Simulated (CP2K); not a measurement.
**NEXAFS of 2-methylpyrimidine from linear-response TDDFT**

Where do the core excitations of 2-methylpyrimidine lie (C K edge), and which settings decide that?

Main program and level: CP2K 2026.2; linear-response TDDFT with core-valence separation, all-electron GAPW.

### 1. The structure

Bond lengths: C1–C2 1.496 Å, C2–N3 1.347 Å, N3–C4 1.346 Å, C4–C5 1.374 Å, C5–C6 1.374 Å, C2–N7 1.347 Å, C6–N7 1.346 Å, C1–H8 1.094 Å, C1–H9 1.094 Å, C1–H10 1.094 Å, C4–H11 1.086 Å, C5–H12 1.080 Å, C6–H13 1.086 Å. Angles: C1–C2–N3 117.7°, C1–C2–N7 117.7°, N3–C2–N7 124.6°, C2–C1–H8 110.6°, C2–C1–H9 110.6°, C2–C1–H10 109.7°, H8–C1–H9 108.2°, H8–C1–H10 108.8°, H9–C1–H10 108.8°, C2–N3–C4 116.4°, N3–C4–C5 123.6°, N3–C4–H11 115.2°, C5–C4–H11 121.2°, C4–C5–C6 115.5°.

### 2. Relaxing the start structure

The start structure is a rough guess, built from the bonding pattern.

Contents of run.inp:

```
&GLOBAL
  PROJECT mol
  RUN_TYPE GEO_OPT
  PRINT_LEVEL LOW
  PREFERRED_DIAG_LIBRARY SCALAPACK
&END GLOBAL
&MOTION
  &GEO_OPT
    OPTIMIZER BFGS
    MAX_ITER 60
    MAX_FORCE 6.0E-4
    MAX_DR 6.0E-3
    RMS_DR 3.0E-3
  &END GEO_OPT
&END MOTION
&FORCE_EVAL
  &DFT
    BASIS_SET_FILE_NAME BASIS_MOLOPT_UZH
    POTENTIAL_FILE_NAME POTENTIAL_UZH
    CHARGE 0
    &MGRID
      CUTOFF 320
      REL_CUTOFF 40
    &END MGRID
    &SCF
      EPS_SCF 1.0E-6
      MAX_SCF 60
    &END SCF
    &XC
      &XC_FUNCTIONAL PBE
      &END XC_FUNCTIONAL
    &END XC
  &END DFT
  &SUBSYS
    &CELL
      ABC 13 13 13
      PERIODIC XYZ
    &END CELL
    &TOPOLOGY
      &CENTER_COORDINATES
      &END CENTER_COORDINATES
    &END TOPOLOGY
    &COORD
      C     2.212300   -0.199700    0.126100
      C     0.725700   -0.067900    0.019800
      N     0.217200    1.169600   -0.136500
      C    -1.124400    1.260800   -0.200900
      C    -1.964900    0.177700   -0.109100
      C    -1.346600   -1.038000    0.058400
      N    -0.010900   -1.190300    0.129700
      H     2.541300   -1.170900   -0.256000
      H     2.710900    0.583000   -0.453800
      H     2.516000   -0.110900    1.173100
      H    -1.514500    2.265700   -0.331800
      H    -3.039500    0.275500   -0.163100
      H    -1.922600   -1.954600    0.144200
    &END COORD
    &KIND C
      BASIS_SET TZV2P-MOLOPT-PBE-GTH-q4
      POTENTIAL GTH-PBE-q4
    &END KIND
    &KIND N
      BASIS_SET TZV2P-MOLOPT-PBE-GTH-q5
      POTENTIAL GTH-PBE-q5
    &END KIND
    &KIND H
      BASIS_SET TZV2P-MOLOPT-PBE-GTH-q1
      POTENTIAL GTH-PBE-q1
    &END KIND
  &END SUBSYS
&END FORCE_EVAL
```

The run is started by

```console
OMP_NUM_THREADS=2 cp2k.psmp -i run.inp -o run.out
```

Numbers of over 12 decimals in the logs are rounded to 6 here.

Log:

```text
 [... set-up and first SCF ...]
    17 DIIS/Diag.  0.69E-06    1.5     0.00000079       -51.8854821815  2.84E-14
  *** SCF run converged in    17 steps ***
  Electronic density on regular grids:        -36.0000000001       -0.0000000001
  Core density on regular grids:               35.9999999975       -0.0000000025
  Total charge density on r-space grids:       -0.0000000025
  Total charge density g-space grids:          -0.0000000025
  Overlap energy of the core charge distribution:               3.00198e-06
[...]
Total charge density on r-space grids:       -0.0000000023
  Total charge density g-space grids:          -0.0000000023
  Overlap energy of the core charge distribution:               2.46434e-06
  Self energy of the core charge distribution:               -124.791425
  Core Hamiltonian energy:                                     38.357559
  Hartree energy:                                              50.418642
  Exchange-correlation energy:                                -15.871738
  Total energy:                                               -51.886960
 ENERGY| Total FORCE_EVAL ( QS ) energy [hartree]            -51.886960
```

The job ended after 4.5 min (2 threads of Arm Neoverse V1, shared host; peak memory 1.2 GiB).

The optimisation converged. Bond lengths (Å): C1–C2 1.501, C2–N3 1.350, C2–N7 1.349, N3–C4 1.342, C4–C5 1.394, C5–C6 1.394, C6–N7 1.343, C–H 1.089 to 1.101.

### 3. C K edge, PBEh(45%), aug-cc-pVDZ

One atom of each bonding pattern is excited: C1 (bonded to C and 3 H), C2 (bonded to C and 2 N), C4 (bonded to C, N and H), counted 2 times and C5 (bonded to 2 C and H).

Contents of run.inp:

```
&GLOBAL
  PROJECT mol
  RUN_TYPE ENERGY
  PRINT_LEVEL LOW
  PREFERRED_DIAG_LIBRARY SCALAPACK
&END GLOBAL
&FORCE_EVAL
  &DFT
    BASIS_SET_FILE_NAME EMSL_BASIS_SETS
    POTENTIAL_FILE_NAME POTENTIAL
    AUTO_BASIS RI_XAS MEDIUM
    CHARGE 0
    &MGRID
      CUTOFF 300
      REL_CUTOFF 50
      NGRIDS 5
    &END MGRID
    &QS
      METHOD GAPW
    &END QS
    &POISSON
      PERIODIC NONE
      PSOLVER WAVELET
    &END POISSON
    &SCF
      SCF_GUESS ATOMIC
      EPS_SCF 1.0E-07
      MAX_SCF 60
    &END SCF
    &XC
      &XC_FUNCTIONAL
        &HYB_GGA_XC_PBEH
          _BETA 0.45
        &END HYB_GGA_XC_PBEH
      &END XC_FUNCTIONAL
      &HF
        FRACTION 0.45
        &MEMORY
          MAX_MEMORY 4800
        &END MEMORY
      &END HF
    &END XC
    &XAS_TDP
      &DONOR_STATES
        DEFINE_EXCITED BY_INDEX
        ATOM_LIST 1 2 4 5
        STATE_TYPES 1s 1s 1s 1s
        N_SEARCH 7
        LOCALIZE
      &END DONOR_STATES
      TAMM_DANCOFF T
      N_EXCITED 30
      GRID C 150 200
      &KERNEL
        RI_REGION 3
        &XC_FUNCTIONAL
          &HYB_GGA_XC_PBEH
            _BETA 0.45
          &END HYB_GGA_XC_PBEH
        &END XC_FUNCTIONAL
        &EXACT_EXCHANGE
          FRACTION 0.45
        &END EXACT_EXCHANGE
      &END KERNEL
    &END XAS_TDP
    &LOCALIZE
    &END LOCALIZE
  &END DFT
  &SUBSYS
    &CELL
      ABC 14 14 14
      PERIODIC NONE
    &END CELL
    &TOPOLOGY
      &CENTER_COORDINATES
      &END CENTER_COORDINATES
    &END TOPOLOGY
    &COORD
      C     2.214219   -0.179831    0.109537
      C     0.721889   -0.058776    0.002950
      N     0.207086    1.177653   -0.164335
      C    -1.130999    1.270831   -0.203385
      C    -1.964458    0.159992   -0.085189
      C    -1.329846   -1.072790    0.061587
      N     0.006275   -1.197007    0.107591
      H     2.546432   -1.161747   -0.244634
      H     2.709660    0.622983   -0.446896
      H     2.512330   -0.088449    1.165485
      H    -1.539615    2.276343   -0.334925
      H    -3.048861    0.250057   -0.113588
      H    -1.904113   -1.999258    0.145802
    &END COORD
    &KIND C
      BASIS_SET aug-cc-pVDZ
      POTENTIAL ALL
    &END KIND
    &KIND N
      BASIS_SET aug-cc-pVDZ
      POTENTIAL ALL
    &END KIND
    &KIND H
      BASIS_SET aug-cc-pVDZ
      POTENTIAL ALL
    &END KIND
  &END SUBSYS
&END FORCE_EVAL
```

Log:

```text
[banner, memory and clock lines left out]
 [... set-up lines ...]
 [... banner ...]
 TOTAL NUMBERS AND MAXIMUM NUMBERS
  Total number of            - Atomic kinds:                                   3
                             - Atoms:                                         13
                             - Shell sets:                                    86
                             - Shells:                                        93
                             - Primitive Cartesian functions:                161
                             - Cartesian basis functions:                    229
                             - Spherical basis functions:                    215
  Maximum angular momentum of the orbital basis functions:                     2
 SCF PARAMETERS         Density guess:                                    ATOMIC
                        max_scf:                                              60
                        max_scf_history:                                       0
                        max_diis:                                              4
                        eps_scf:                                        1.00E-07
                        eps_scf_history:                                0.00E+00
                        eps_diis:                                       1.00E-01
                        eps_eigval:                                     1.00E-05
                        level_shift [a.u.]:                             0.000000
                        Mixing method:                           DIRECT_P_MIXING
                        No outer SCF
 Extrapolation method: initial_guess
 Number of electrons:                                                         50
 Number of occupied orbitals:                                                 25
 Number of molecular orbitals:                                                25
 Number of orbital functions:                                                215
 Number of independent orbital functions:                                    215
 SCF WAVEFUNCTION OPTIMIZATION
  Step     Update method      Time    Convergence         Total energy    Change
     1 P_Mix/Diag. 0.40E+00   23.5     1.20869537      -305.4940756478 -3.05E+02
     2 P_Mix/Diag. 0.40E+00    4.7     0.68939624      -304.3738060673  1.12E+00
     3 P_Mix/Diag. 0.40E+00    4.7     0.39775734      -303.8649240695  5.09E-01
     4 P_Mix/Diag. 0.40E+00    4.7     0.22881750      -303.6219835081  2.43E-01
     5 P_Mix/Diag. 0.40E+00    4.6     0.13155098      -303.4994140094  1.23E-01
     6 P_Mix/Diag. 0.40E+00    4.6     0.07539794      -303.4344752605  6.49E-02
     7 DIIS/Diag.  0.28E-02    4.6     0.07347448      -303.3987119454  3.58E-02
     8 DIIS/Diag.  0.25E-03    4.7     0.00045985      -303.3498723667  4.88E-02
     9 DIIS/Diag.  0.91E-04    4.6     0.00034407      -303.3498726971 -3.30E-07
    10 DIIS/Diag.  0.76E-04    4.6     0.00030283      -303.3498727314 -3.43E-08
    11 DIIS/Diag.  0.18E-04    4.7     0.00006786      -303.3498727505 -1.91E-08
    12 DIIS/Diag.  0.77E-05    4.6     0.00000589      -303.3498727518 -1.29E-09
    13 DIIS/Diag.  0.58E-05    4.6     0.00000466      -303.3498727519 -7.04E-11
    14 DIIS/Diag.  0.13E-05    4.6     0.00000155      -303.3498727519 -2.50E-11
    15 DIIS/Diag.  0.82E-06    4.6     0.00000070      -303.3498727519 -2.61E-12
    16 DIIS/Diag.  0.25E-06    4.5     0.00000040      -303.3498727519 -1.42E-12
    17 DIIS/Diag.  0.86E-07    4.5     0.00000019      -303.3498727519  2.27E-13
    18 DIIS/Diag.  0.81E-07    4.6     0.00000007      -303.3498727519 -1.14E-13
  *** SCF run converged in    18 steps ***
  Electronic density on regular grids:        -36.9319401312       13.0680598688
  Core density on regular grids:               50.0000000000       -0.0000000000
  Hard and soft densities (Lebedev):         -262.2590717902     -249.1910115370
  Total Rho_soft + Rho1_hard - Rho1_soft      -50.0000003844
  Total charge density (r-space):              -0.0000003844
  Total Rho_soft + Rho0_soft (g-space):        -0.0000004547
  Overlap energy of the core charge distribution:               8.68884e-06
  Self energy of the core charge distribution:               -249.625730
  Core Hamiltonian energy:                                    -48.696371
  Hartree energy:                                              95.947311
  Exchange-correlation energy:                                 -9.729159
  Hartree-Fock Exchange energy:                               -18.547766
  GAPW| Exc from hard and soft atomic rho1:                   -14.535923
  GAPW| local Eh = 1 center integrals:                        -58.162242
  Total energy:                                              -303.349873
  !===========================================================================!
  !                              XAS TDP                                      !
  !    Starting TDDFPT driven X-rays absorption spectroscopy calculations     !
  !===========================================================================!
  # Create and initialize the XAS_TDP environment
 LOCALIZE| The spread relative to a set of orbitals is computed
 LOCALIZE| Orbitals to be localized: Those with index between          1 and        7
 LOCALIZE| Spread defined by the Berry phase operator
 LOCALIZE| Optimal unitary transformation generated by Jacobi algorithm
  XAS_TDP| Reference calculation: Restricted Closed-Shell Kohn-Sham
  XAS_TDP| Tamm-Dancoff Approximation (TDA): On
  XAS_TDP| Transition Dipole Representation: VELOCITY
  XAS_TDP| EPS_PGF_XAS: 1.0E-05 (= EPS_PGF_ORB)
  XAS_TDP| EPS_FILTER: 1.0E-10
  XAS_TDP| Radial Grid(s) Info: Kind,  na,  nr
                                   C, 150, 200
  XAS_TDP| RI Region's Radius:  3.00 Ang
  XAS_TDP| XC Kernel Functional(s) used for the kernel:
 [... set-up lines ...]
  XAS_TDP| Exact Exchange Kernel: Yes
  EXACT_EXCHANGE| Scale: 0.450
  EXACT_EXCHANGE| Potential : Coulomb
  EXACT_EXCHANGE| EPS_SCREENING: 1.0E-08
  XAS_TDP| Overlap matrix occupation:  1.00
  # Localizing core orbitals for better identification
    Spread Functional     sum_in -w_i ln(|z_in|^2)    sum_in w_i(1-|z_in|^2)
                          sum_in w_i(1-|z_in|^2)/n
    Initial Spread (Berry) :                 0.8404503698        0.8390648977
                                             0.1198664140
    Localization by iterative Jacobi rotation
    Localization  for spin   1 converged in      2 iterations
    Spread Functional     sum_in -w_i ln(|z_in|^2)    sum_in w_i(1-|z_in|^2)
                          sum_in w_i(1-|z_in|^2)/n
    Total Spread (Berry) :                   0.6339728770        0.6334232413
                                             0.0904890345
  # Diagonalize localized MOs wrt the KS matrix in the subspace of each excited
    atom for better donor state identification.
  # Assign the relevant subset of the    7  lowest energy MOs to excited atoms
                    Associated    Associated        Distance to   MO spread (Ang^2)
  Spin  MO index    atom index     atom kind    MO center (Ang)   -w_i ln(|z_ij|^2)
     1         3             2             C          5.895E-05           2.756E-02
     1         5             4             C          6.179E-05           2.756E-02
     1         6             5             C          1.618E-05           2.758E-02
     1         7             1             C          1.127E-05           2.757E-02
  # Integrating the xc kernel on the atomic grids ...
      Excited atom, natoms in RI_REGION:
                 1                    7
                 2                   10
                 4                    8
                 5                    9
  # Computing the RI 3-center Coulomb integrals ...
  # Computing the RI 3-center Exchange integrals for batch    1(/   2) of 2 atoms of kind: C
  # Start of calculations for donor state of type 1s for atom   2 of kind C
    The following localized MO(s) have been associated with the donor state(s)
    based on the overlap with the components of a minimal STO basis:
                                             Spin   MO index     overlap(sum)
                                                1          3          0.99767
    The next best overlap for spin 1 is 0.00000 for MO with index    1
    Mulliken population analysis retricted to the associated MO(s) yields:
                                                  Spin  MO index     charge
                                                     1         3      0.998
    Calculations done:
    First singlet XAS excitation energy (eV):                282.260127
  # Start of calculations for donor state of type 1s for atom   4 of kind C
    The following localized MO(s) have been associated with the donor state(s)
    based on the overlap with the components of a minimal STO basis:
                                             Spin   MO index     overlap(sum)
                                                1          5          0.98668
    The next best overlap for spin 1 is 0.00000 for MO with index    1
    Mulliken population analysis retricted to the associated MO(s) yields:
                                                  Spin  MO index     charge
                                                     1         5      0.986
    Calculations done:
    First singlet XAS excitation energy (eV):                281.499760
  # Computing the RI 3-center Exchange integrals for batch    2(/   2) of 2 atoms of kind: C
  # Start of calculations for donor state of type 1s for atom   1 of kind C
    The following localized MO(s) have been associated with the donor state(s)
    based on the overlap with the components of a minimal STO basis:
                                             Spin   MO index     overlap(sum)
                                                1          7          0.98988
    The next best overlap for spin 1 is 0.00000 for MO with index    1
    Mulliken population analysis retricted to the associated MO(s) yields:
                                                  Spin  MO index     charge
                                                     1         7      0.989
    Calculations done:
    First singlet XAS excitation energy (eV):                282.801245
  # Start of calculations for donor state of type 1s for atom   5 of kind C
    The following localized MO(s) have been associated with the donor state(s)
    based on the overlap with the components of a minimal STO basis:
                                             Spin   MO index     overlap(sum)
                                                1          6          0.98454
    The next best overlap for spin 1 is 0.00000 for MO with index    1
    Mulliken population analysis retricted to the associated MO(s) yields:
                                                  Spin  MO index     charge
                                                     1         6      0.984
    Calculations done:
    First singlet XAS excitation energy (eV):                281.541688
  !===========================================================================!
  !     End of TDDFPT driven X-rays absorption spectroscopy calculations      !
  !===========================================================================!
 ENERGY| Total FORCE_EVAL ( QS ) energy [hartree]           -303.349873
```

Wall time 2.1 min (2 threads); peak memory 2.6 GiB; 3.7 min of CPU time.

215 basis functions. The leading line of an atom is its first one with 35 % of the strongest within 2.5 eV of its lowest line over the strength cut. The first lines with a strength over 0.0015, states within 0.01 eV together:

```csv
atom,energy (eV),states,"strength, one atom"
C1 (bonded to C and 3 H),283.90,1,0.0056
,284.76,1,0.0196
,284.77,1,0.0192
,285.53,1,0.0027
,285.95,1,0.0035
,286.13,1,0.0065
,286.38,1,0.0073
C2 (bonded to C and 2 N),282.26,1,0.0649
,287.86,1,0.0048
,288.87,1,0.0065
,288.95,1,0.0036
,289.10,1,0.0055
,289.25,1,0.0016
,289.54,1,0.0020
"C4 (bonded to C, N and H), 2 alike",281.50,1,0.0590
,285.53,1,0.0120
,286.58,1,0.0033
,287.09,1,0.0027
,287.32,1,0.0018
,288.20,1,0.0058
,288.24,1,0.0035
C5 (bonded to 2 C and H),281.54,1,0.0492
,284.32,1,0.0118
,285.63,1,0.0033
,285.96,1,0.0043
,286.33,1,0.0029
,286.71,1,0.0033
,287.02,1,0.0057
```

On this uncorrected scale the thresholds (GW2X ionisation energy less its shift, from the run below) lie at C1 285.7, C2 288.2, C4 287.6 and C5 286.5 eV; lines above them are discretised continuum.

Broadened with Gaussians of full width 0.5 eV, alike atoms added (oscillator strength per eV; rows of zeros left out):

```csv
E (eV),sum,C1,C2,C4
280.75,0.001,0.000,0.000,0.000
281.00,0.017,0.000,0.000,0.014
281.25,0.147,0.000,0.000,0.111
281.50,0.312,0.000,0.000,0.222
281.75,0.175,0.000,0.007,0.111
282.00,0.080,0.000,0.058,0.014
282.25,0.123,0.000,0.122,0.000
282.50,0.065,0.000,0.064,0.000
282.75,0.009,0.001,0.009,0.000
283.00,0.001,0.001,0.000,0.000
283.25,0.001,0.001,0.000,0.000
283.50,0.002,0.002,0.000,0.000
283.75,0.009,0.008,0.000,0.000
284.00,0.018,0.010,0.000,0.002
284.25,0.030,0.006,0.000,0.003
284.50,0.050,0.033,0.000,0.001
284.75,0.076,0.073,0.000,0.000
285.00,0.043,0.041,0.000,0.002
285.25,0.029,0.008,0.000,0.019
285.50,0.058,0.006,0.000,0.045
285.75,0.047,0.010,0.000,0.026
286.00,0.036,0.020,0.000,0.004
286.25,0.042,0.029,0.000,0.004
286.50,0.053,0.031,0.000,0.012
286.75,0.058,0.033,0.000,0.013
287.00,0.063,0.035,0.000,0.014
287.25,0.061,0.035,0.001,0.018
287.50,0.045,0.026,0.004,0.012
287.75,0.035,0.015,0.009,0.008
288.00,0.061,0.016,0.008,0.027
288.25,0.089,0.018,0.002,0.052
288.50,0.057,0.009,0.005,0.031
288.75,0.046,0.009,0.018,0.013
289.00,0.070,0.015,0.028,0.018
289.25,0.087,0.021,0.018,0.028
289.50,0.068,0.011,0.011,0.021
```

(Continued in part 2 of 2.)

[Banner, clock and machine lines of the logs are left out without a mark of their own.]

[Logs are printed without paths, hosts, clocks, repeated set-up lines and the standing remarks that a program may print on its own settings, such as how far it seeks lower states.]

[Hosts, paths, dates, database ids (printed as entryN), source tags and the programs' standing remarks are cut or masked in the printed files.]
